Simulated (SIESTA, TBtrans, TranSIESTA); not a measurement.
## Green-function transport: two Pd(111) faces with their outer planes 4.3 Å apart

How does two Pd(111) faces with their outer planes 4.3 Å apart carry current as the voltage rises? The current runs along the third cell vector; the first and last atoms are layers of the leads.

Program: SIESTA 5.4.2, TranSIESTA 5.4.2 and TBtrans 5.4.2. Level of theory: PBE, numerical atomic orbitals (SZP), PseudoDojo norm-conserving files converted to PSML; Green functions with half-infinite leads, in the first sound run; inputs show where later runs differ. Results are calculated unless marked as measured.

In doubt: a PseudoDojo file used here is known to give poor structures and forces, which bears on pressures, cells, forces and phonons.

## 1. The structure

The cell holds 12 atoms: 12 Pd. Its edges and angles: a = 2.786 Å, b = 2.786 Å, c = 29.322 Å, α = 90.0°, β = 90.0°, γ = 60.0°. Regions: left electrode layer, 3 atoms (3 Pd); scattering region, 6 atoms (6 Pd); right electrode layer, 3 atoms (3 Pd). The structure's axis is c.

Coordinates:

```
Pd
1.0
     2.78600    0.00000    0.00000
     1.39300    2.41275    0.00000
     0.00000    0.00000   29.32236
Pd
12
Direct
  0.00000 0.00000 0.03879
  0.33333 0.33333 0.11637
  0.66667 0.66667 0.19394
  0.00000 0.00000 0.27152
  0.33333 0.33333 0.34910
  0.66667 0.66667 0.42668
  0.00000 0.00000 0.57332
  0.33333 0.33333 0.65090
  0.66667 0.66667 0.72848
  0.00000 0.00000 0.80606
  0.33333 0.33333 0.88363
  0.66667 0.66667 0.96121
```

## 2. One principal layer of the lead

The half-infinite leads enter through self-energies, which come from the Hamiltonian of one bulk principal layer. This run also gives the lead's Fermi level, to which the junction is matched.

File ELEC.fdf:

```
SystemLabel ELEC
NumberOfAtoms 3
NumberOfSpecies 1
%block ChemicalSpeciesLabel
  1 46 Pd
%endblock ChemicalSpeciesLabel
LatticeConstant 1.0 Ang
%block LatticeVectors
  2.786001 0.000000 0.000000
  1.393000 2.412747 0.000000
  0.000000 0.000000 6.824280
%endblock LatticeVectors
AtomicCoordinatesFormat Ang
%block AtomicCoordinatesAndAtomicSpecies
  0.000000 0.000000 1.137380 1
  1.393000 0.804249 3.412140 1
  2.786001 1.608498 5.686900 1
%endblock AtomicCoordinatesAndAtomicSpecies
XC.Functional GGA
XC.Authors PBE
PAO.BasisSize SZP
PAO.EnergyShift 0.01 Ry
PAO.SplitNorm 0.15
Mesh.Cutoff 300 Ry
ElectronicTemperature 300 K
Spin non-polarized
MaxSCFIterations 200
SCF.MustConverge true
SCF.DM.Tolerance 0.0001
SCF.H.Tolerance 0.001 eV
SCF.Mixer.Method Pulay
SCF.Mixer.Weight 0.05
SCF.Mixer.History 10
WriteMullikenPop 1
%block kgrid.MonkhorstPack
  10 0 0 0.0
  0 10 0 0.0
  0 0 14 0.0
%endblock kgrid.MonkhorstPack
Diag.ParallelOverK true
TS.HS.Save true
TS.DE.Save true
```

On the command line:

```console
OMP_NUM_THREADS=1 mpirun -n 4 siesta ELEC.fdf > main.lead.out
```

Log:

```text
[set-up: chosen lines alone; mixer, timer, moment and ruler lines and repeats of a warning are left out throughout]
                           *  WELCOME TO SIESTA  *
reinit: Reading from file ELEC.fdf
reinit: System Label: ELEC
Semicore shell(s) with  8 electrons included in the valence for Pd
%block PAO.Basis                 # Define Basis set
# WARNING: This information might be incomplete!
Pd                    5                    # Species label, number of l-shells
 n=4   0   1                         # n, l, Nzeta
   2.568
   1.000
 n=5   0   1                         # n, l, Nzeta
   7.504
   1.000
 n=4   1   1                         # n, l, Nzeta
   2.914
   1.000
 n=5   1   1                         # n, l, Nzeta
   7.504
   1.000
 n=4   2   1                         # n, l, Nzeta
   4.908
   1.000
%endblock PAO.Basis
siesta: System type = bulk
initatomlists: Number of atoms, orbitals, and projectors:      3    39    54
redata: Spin configuration                          = none
redata: Mesh Cutoff                                 =   300.0000 Ry
redata: Max. number of SCF Iter                     =      200
Total number of electrons:    54.000000
siesta: k-grid: Number of k-points = 760
Attempting to read DM from file... Failed...
InitMesh: MESH = 30 x 30 x 72 = 64800
InitMesh: Mesh cutoff (required, used) =   300.000   307.647 Ry
[...]
iscf     Eharris(eV)        E_KS(eV)     FreeEng(eV)     dDmax    Ef(eV) dHmax(eV)
   scf:    1   -11041.073175   -11055.913146   -11055.927255  0.752279 -4.822605  3.331467
   scf:    2   -11056.165493   -11056.040814   -11056.055074  0.006518 -4.929623  3.019549
   scf:    3   -11056.922134   -11056.625358   -11056.641672  0.061068 -5.960031  0.027099
   scf:    4   -11056.625467   -11056.625484   -11056.641817  0.001460 -5.938333  0.042704
   scf:    5   -11056.625302   -11056.625401   -11056.641910  0.001646 -5.947494  0.020583
   scf:    6   -11056.625354   -11056.625385   -11056.641925  0.000627 -5.956354  0.006418
   scf:    7   -11056.625374   -11056.625381   -11056.641930  0.000357 -5.954137  0.002926
   scf:    8   -11056.625381   -11056.625381   -11056.641930  0.000005 -5.954179  0.002843
   scf:    9   -11056.625379   -11056.625380   -11056.641931  0.000085 -5.955495  0.000237
SCF Convergence by DM+H criterion
max |DM_out - DM_in|         :     0.0000851733
max |H_out - H_in|      (eV) :     0.0002367447
SCF cycle converged after 9 iterations
[...]
siesta: E_KS(eV) =           -11056.6254
[...]
Max    0.000001    constrained
[...]
siesta: Final energy (eV):
siesta:  Band Struct. =   -1796.622814
siesta:       Kinetic =    3678.175573
siesta:       Hartree =    2129.389624
siesta:         Edftu =       0.000000
siesta:       Eso     =       0.000000
siesta:    Ext. field =       0.000000
siesta:         Exch. =   -1623.419427
siesta:         Corr. =     -97.864565
siesta:     Bulk bias =       0.000000
siesta:   Exch.-corr. =   -1721.283992
siesta:  Ion-electron =   -8312.096766
siesta:       Ion-ion =   -6830.809819
siesta:       Ekinion =       0.000000
siesta: D3 dispersion =       0.000000
siesta:         Total =  -11056.625380
siesta:         Fermi =      -5.955495
[...]
WARNING: BASIS_ENTHALPY and BASIS_HARRIS_ENTHALPY files are deprecated. They will be removed in future releases.
[...]
Mulliken Atomic Populations:
Atom #   charge [q] valence [e]  Species
     1    -0.000000   18.000000  Pd
     2     0.000000   18.000000  Pd
     3     0.000000   18.000000  Pd
--------------------
 Total     0.000000
[...]
Job completed
Job completed
```

Elapsed: 6.9 s, on 4 MPI ranks of Arm Neoverse V1, shared host; peak memory 0.66 GiB.

Numbers from this step:

* free energy: -11056.6419 eV
* Fermi energy: -5.955 eV
* orbitals: 39
* largest coupling past the next principal layer: 0 eV

SIESTA lists orbital radii in bohr. The longest on the lead's atoms, 7.50 bohr, is 3.97 Å, so two such orbitals overlap up to 7.94 Å; the nearest atoms of layers two apart are 9.24 Å apart. The projectors of the pseudopotentials let the Hamiltonian reach a little farther than the overlap.

The open system couples each principal layer to its neighbours alone. The stored Hamiltonian has no element past the next layer.

## 3. The junction at zero bias, case first run

This step: PBE, numerical atomic orbitals (SZP), PseudoDojo norm-conserving files converted to PSML; open system by non-equilibrium Green functions (TranSIESTA 5.4.2).

Now the junction itself. A periodic cycle gives a start, then the density is found from Green functions with open boundaries, summed on a complex contour that starts below the deepest valence shell.

File DEV.fdf:

```
SystemLabel DEV
NumberOfAtoms 12
NumberOfSpecies 1
%block ChemicalSpeciesLabel
  1 46 Pd
%endblock ChemicalSpeciesLabel
LatticeConstant 1.0 Ang
%block LatticeVectors
  2.786001 0.000000 0.000000
  1.393000 2.412747 0.000000
  0.000000 0.000000 29.322361
%endblock LatticeVectors
AtomicCoordinatesFormat Ang
%block AtomicCoordinatesAndAtomicSpecies
  0.000000 0.000000 1.137380 1
  1.393000 0.804249 3.412140 1
  2.786001 1.608498 5.686900 1
  0.000000 0.000000 7.961660 1
  1.393000 0.804249 10.236420 1
  2.786001 1.608498 12.511180 1
  0.000000 0.000000 16.811180 1
  1.393000 0.804249 19.085940 1
  2.786001 1.608498 21.360700 1
  0.000000 0.000000 23.635461 1
  1.393000 0.804249 25.910221 1
  2.786001 1.608498 28.184981 1
%endblock AtomicCoordinatesAndAtomicSpecies
XC.Functional GGA
XC.Authors PBE
PAO.BasisSize SZP
PAO.EnergyShift 0.01 Ry
PAO.SplitNorm 0.15
Mesh.Cutoff 300 Ry
ElectronicTemperature 300 K
Spin non-polarized
MaxSCFIterations 200
SCF.MustConverge true
SCF.DM.Tolerance 0.002
SCF.H.Tolerance 0.03 eV
TS.SCF.DM.Tolerance 0.0001
TS.SCF.H.Tolerance 2.205e-04 Ry
SCF.Mixer.Method Pulay
SCF.Mixer.Weight 0.05
SCF.Mixer.History 10
WriteMullikenPop 1
%block kgrid.MonkhorstPack
  10 0 0 0.0
  0 10 0 0.0
  0 0 2 0.0
%endblock kgrid.MonkhorstPack
%block TS.Elecs
  Left
  Right
%endblock TS.Elecs
%block TS.Elec.Left
  HS ELEC.TSHS
  DM-init bulk
  chemical-potential Left
  semi-inf-direction -A3
  electrode-position 1
  bulk true
  Eta 0.0001 eV
  Out-of-core true
  tbt.Out-of-core false
%endblock TS.Elec.Left
%block TS.Elec.Right
  HS ELEC.TSHS
  DM-init bulk
  chemical-potential Right
  semi-inf-direction +A3
  electrode-position end -1
  bulk true
  Eta 0.0001 eV
  Out-of-core true
  tbt.Out-of-core false
%endblock TS.Elec.Right
%block TS.ChemPots
  Left
  Right
%endblock TS.ChemPots
%block TS.ChemPot.Left
  mu V/2
  contour.eq
    begin
      C-Left
      T-Left
    end
%endblock TS.ChemPot.Left
%block TS.Contour.C-Left
  part circle
  from -110.0 eV + V/2 to -10 kT + V/2
  points 40
  method g-legendre
%endblock TS.Contour.C-Left
%block TS.Contour.T-Left
  part tail
  from prev to inf
  points 10
  method g-fermi
%endblock TS.Contour.T-Left
%block TS.ChemPot.Right
  mu -V/2
  contour.eq
    begin
      C-Right
      T-Right
    end
%endblock TS.ChemPot.Right
%block TS.Contour.C-Right
  part circle
  from -110.0 eV - V/2 to -10 kT - V/2
  points 40
  method g-legendre
%endblock TS.Contour.C-Right
%block TS.Contour.T-Right
  part tail
  from prev to inf
  points 10
  method g-fermi
%endblock TS.Contour.T-Right
TS.Elecs.Neglect.Principal true
TS.Contours.Eq.Pole 2.5 eV
%block TS.Contours.nEq
  neq
%endblock TS.Contours.nEq
%block TS.Contour.nEq.neq
  part line
  from -|V|/2 - 5 kT to |V|/2 + 5 kT
  delta 0.02 eV
  method mid-rule
%endblock TS.Contour.nEq.neq
Diag.ParallelOverK true
SaveElectrostaticPotential true
DM.UseSaveDM true
SolutionMethod transiesta
TS.Voltage 0 eV
TS.SCF.dQ.Converge false
TS.Contours.nEq.Eta 0.005 eV
```

On the command line:

```console
OMP_NUM_THREADS=1 mpirun -n 4 siesta DEV.fdf > main.scf0.out
```

Log:

```text
[set-up: chosen lines alone; mixer, timer, moment and ruler lines and repeats of a warning are left out throughout]
                           *  WELCOME TO SIESTA  *
reinit: Reading from file DEV.fdf
reinit: System Label: DEV
Semicore shell(s) with  8 electrons included in the valence for Pd
# WARNING: This information might be incomplete!
siesta: System type = bulk
initatomlists: Number of atoms, orbitals, and projectors:     12   156   216
redata: Spin configuration                          = none
redata: Mesh Cutoff                                 =   300.0000 Ry
redata: Max. number of SCF Iter                     =      200
Total number of electrons:   216.000000
siesta: k-grid: Number of k-points = 116
Electrode: Left has very few k-points in the semi-infinite direction, at least 20 is recommended.
ts: Voltage                                         =    0.0000 Volts
ts: Electronic temperature                          =  300.000000 K
ts: Solution method                                 =    BTD
ts:           >> Electrodes <<
ts: >> Left
ts:   Semi-infinite direction for electrode         = negative wrt. E3
ts:   Chemical shift                                =    0.000000 eV
ts:   Electronic temperature                        =  300.000000 K
ts:   Bulk H, S in electrode region                 =    T
ts: >> Right
ts:   Semi-infinite direction for electrode         = positive wrt. E3
ts:   Chemical shift                                =    0.000000 eV
ts:   Electronic temperature                        =  300.000000 K
ts:   Bulk H, S in electrode region                 =    T
ts:            >> Residual contour <<
ts:    Number of poles                              =   16
ts:          >> Equilibrium contour <<
 Left principal cell is perfect!
 Right principal cell is perfect!
Attempting to read DM, EDM from TSDE file... Failed...
Attempting to read DM from file... Failed...
transiesta: Initialization run using siesta
InitMesh: MESH = 30 x 30 x 320 = 288000
InitMesh: Mesh cutoff (required, used) =   300.000   329.158 Ry
[...]
iscf     Eharris(eV)        E_KS(eV)     FreeEng(eV)     dDmax    Ef(eV) dHmax(eV)
   scf:    1   -44136.997713   -44212.340615   -44212.401271  0.752349 -4.850084 49.115178
   scf:    2   -40476.881440   -43044.448381   -43044.486565  0.543095 -3.266930577.247711
   scf:    3   -44522.844484   -44184.041418   -44184.102357  0.461767 -4.862267108.259552
   scf:    4   -44177.168518   -44181.606508   -44181.665583  0.036819 -4.777614107.690286
   scf:    5   -44099.008459   -44201.547037   -44201.602921  0.148579 -5.178008 71.577804
   scf:    6   -43094.130592   -43782.750354   -43782.782298  0.214287 -6.373115342.893830
   scf:    7   -43848.912536   -43816.207834   -43816.239951  0.021064 -6.347108328.940008
   scf:    8   -43424.167642   -43629.099145   -43629.133300  0.083249 -6.515850397.867648
   scf:    9   -44394.393175   -44146.948576   -44147.003413  0.296302 -6.285855135.195541
   scf:   10   -44149.662411   -44148.460473   -44148.514469  0.022833 -6.367137134.505191
   scf:   11   -44225.604250   -44191.887825   -44191.946969  0.042845 -6.384298 82.580506
   scf:   12   -44143.228146   -44169.539976   -44169.595468  0.040137 -6.441628115.573884
   scf:   13   -44224.055546   -44199.961517   -44200.022080  0.034094 -6.402291 73.765846
   scf:   14   -44224.092240   -44213.302826   -44213.366646  0.029364 -6.379828 49.708483
   scf:   15   -44217.612381   -44223.614046   -44223.683131  0.093907 -6.357232 16.564491
   scf:   16   -44224.588515   -44224.146664   -44224.215479  0.005246 -6.339699 11.845264
   scf:   17   -44223.515260   -44224.599542   -44224.669589  0.019522 -6.370656 12.284732
   scf:   18   -44225.349519   -44225.095733   -44225.165458  0.010763 -6.372161  4.704742
   scf:   19   -44225.024602   -44225.062943   -44225.132822  0.002111 -6.375441  5.501015
   scf:   20   -44224.630890   -44225.073547   -44225.142975  0.017883 -6.400058  5.062203
   scf:   21   -44225.183185   -44225.183275   -44225.252987  0.009537 -6.383176  0.254393
   scf:   22   -44225.179951   -44225.182237   -44225.251990  0.000967 -6.385436  0.719571
   scf:   23   -44225.182119   -44225.183266   -44225.253048  0.001575 -6.387614  0.177884
   scf:   24   -44225.182573   -44225.183630   -44225.253563  0.002061 -6.386448  0.436947
[... further lines left out ...]
ts-q:   107.738    53.737     0.266    53.737     0.263  0.358E-02
ts-scf:    4   -51783.889142   -51784.082419   -51784.082419  0.010176 -6.401259  0.629749
ts-q:   107.737    53.737     0.265    53.737     0.264  0.336E-02
ts-scf:    5   -51784.081243   -51784.083923   -51784.083923  0.000818 -6.401259  0.222171
ts-q:   107.736    53.737     0.265    53.737     0.265  0.225E-02
ts-scf:    6   -51784.076471   -51784.080613   -51784.080613  0.000813 -6.401259  0.104727
ts-q:   107.735    53.737     0.265    53.737     0.265  0.875E-03
ts-scf:    7   -51784.058719   -51784.070007   -51784.070007  0.000257 -6.401259  0.024269
ts-q:   107.734    53.737     0.265    53.737     0.265  0.130E-03
ts-scf:    8   -51784.064321   -51784.067344   -51784.067344  0.000229 -6.401259  0.047876
ts-q:   107.740    53.737     0.264    53.737     0.264  0.465E-02
ts-scf:    9   -51784.090539   -51784.078245   -51784.078245  0.000738 -6.401259  0.185788
ts-q:   107.735    53.737     0.264    53.737     0.264 -0.106E-02
ts-scf:   10   -51783.993320   -51784.037209   -51784.037209  0.000344 -6.401259  0.021847
ts-q:   107.736    53.737     0.264    53.737     0.264  0.794E-03
ts-scf:   11   -51784.059697   -51784.048062   -51784.048062  0.000345 -6.401259  0.052160
ts-q:   107.736    53.737     0.264    53.737     0.264  0.368E-03
ts-scf:   12   -51784.045922   -51784.047088   -51784.047088  0.000034 -6.401259  0.028221
ts-q:   107.735    53.737     0.264    53.737     0.264 -0.180E-03
ts-scf:   13   -51784.039972   -51784.043656   -51784.043656  0.000036 -6.401259  0.006729
ts-q:   107.735    53.737     0.264    53.737     0.264 -0.217E-03
ts-scf:   14   -51784.044605   -51784.044139   -51784.044139  0.000024 -6.401259  0.004782
ts-q:   107.735    53.737     0.264    53.737     0.264 -0.219E-03
ts-scf:   15   -51784.047154   -51784.045647   -51784.045647  0.000031 -6.401259  0.001477
SCF Convergence by DM+H criterion
max |DM_out - DM_in|         :     0.0000310062
max |H_out - H_in|      (eV) :     0.0014771778
     Q(TS) - Q(dev)          :    -0.0002185713
SCF cycle converged after 15 iterations
[...]
siesta: E_KS(eV) =           -44225.0645
[...]
Max    0.188129    constrained
[...]
Max    0.188129    constrained
[...]
transiesta: Charge distribution, target =    216.00000
Total charge                  [Q]  :    215.99978
Device                        [D]  :    107.73504
Left                          [E1] :    53.73661
Left                 / device [C1] :     0.26407
Right                         [E2] :    53.73661
Right                / device [C2] :     0.26406
Other                         [O]  :      0.26339
Excess charge                [dQ]  : -2.18571E-04
[...]
siesta: Final energy (eV):
siesta:  Band Struct. =   -7267.691336
siesta:       Kinetic =   14715.659029
siesta:       Hartree =   16090.158382
siesta:         Edftu =       0.000000
siesta:       Eso     =       0.000000
siesta:    Ext. field =       0.000000
siesta:         Exch. =   -6493.175032
siesta:         Corr. =    -390.604238
siesta:     Bulk bias =       0.000000
siesta:   Exch.-corr. =   -6883.779271
siesta:  Ion-electron =  -48479.725534
siesta:       Ion-ion =  -19667.377120
siesta:       Ekinion =       0.000000
siesta: D3 dispersion =       0.000000
siesta:         Total =  -44225.064514
ts:         E-dN  =       0.000000
ts:     Band Stru =   -3625.032592
ts:       Kinetic =    7361.895750
ts:      Ion-elec =  -48684.943387
ts:         Total =  -51784.045647
siesta:         Fermi =      -6.401259
siesta: Atomic forces (eV/Ang):
siesta:      1    0.000001    0.000000    0.004714
siesta:      2    0.000001   -0.000000   -0.006463
siesta:      3   -0.000004   -0.000002    0.083067
siesta:      4    0.000008    0.000005    0.018295
siesta:      5   -0.000021   -0.000013   -0.050618
siesta:      6    0.000013    0.000008   -0.188129
siesta:      7   -0.000014   -0.000008    0.188019
siesta:      8    0.000023    0.000013    0.050539
siesta:      9   -0.000009   -0.000004   -0.018428
siesta:     10    0.000003    0.000002   -0.082886
siesta:     11    0.000001    0.000000    0.006524
siesta:     12   -0.000001   -0.000000   -0.004635
siesta: ----------------------------------------
siesta:    Tot    0.000001    0.000000   -0.000002
[...]
WARNING: BASIS_ENTHALPY and BASIS_HARRIS_ENTHALPY files are deprecated. They will be removed in future releases.
[...]
Mulliken Atomic Populations:
Atom #   charge [q] valence [e]  Species
     1    -0.000000   18.000000  Pd
     2    -0.000043   18.000043  Pd
     3    -0.000296   18.000296  Pd
     4    -0.000697   18.000697  Pd
     5    -0.002420   18.002420  Pd
     6     0.003559   17.996441  Pd
     7     0.003553   17.996447  Pd
     8    -0.002414   18.002414  Pd
     9    -0.000686   18.000686  Pd
    10    -0.000293   18.000293  Pd
    11    -0.000043   18.000043  Pd
    12     0.000000   18.000000  Pd
--------------------
 Total     0.000219
[...]
Job completed
Job completed
```

Run time: 72 s. Hardware: 4 MPI ranks; peak memory 0.83 GiB.

This step gave:

```yaml
orbitals: 156
excess_charge_of_the_open_region: -2.19e-4 e
```

The open region is not held to a fixed charge; it ends 2.2e-4 electron under neutrality, which is small.

[end of part 1 of 4]

[Logs are printed without paths, hosts, clocks, repeated set-up lines and the standing remarks that a program may print on its own settings, such as how far it seeks lower states.]

[Hosts, paths, dates, database ids (printed as entryN), source tags and the programs' standing remarks are cut or masked in the printed files.]

[The hand estimate by Mott's formula is printed only where it lies within 25 % of the full integral.]
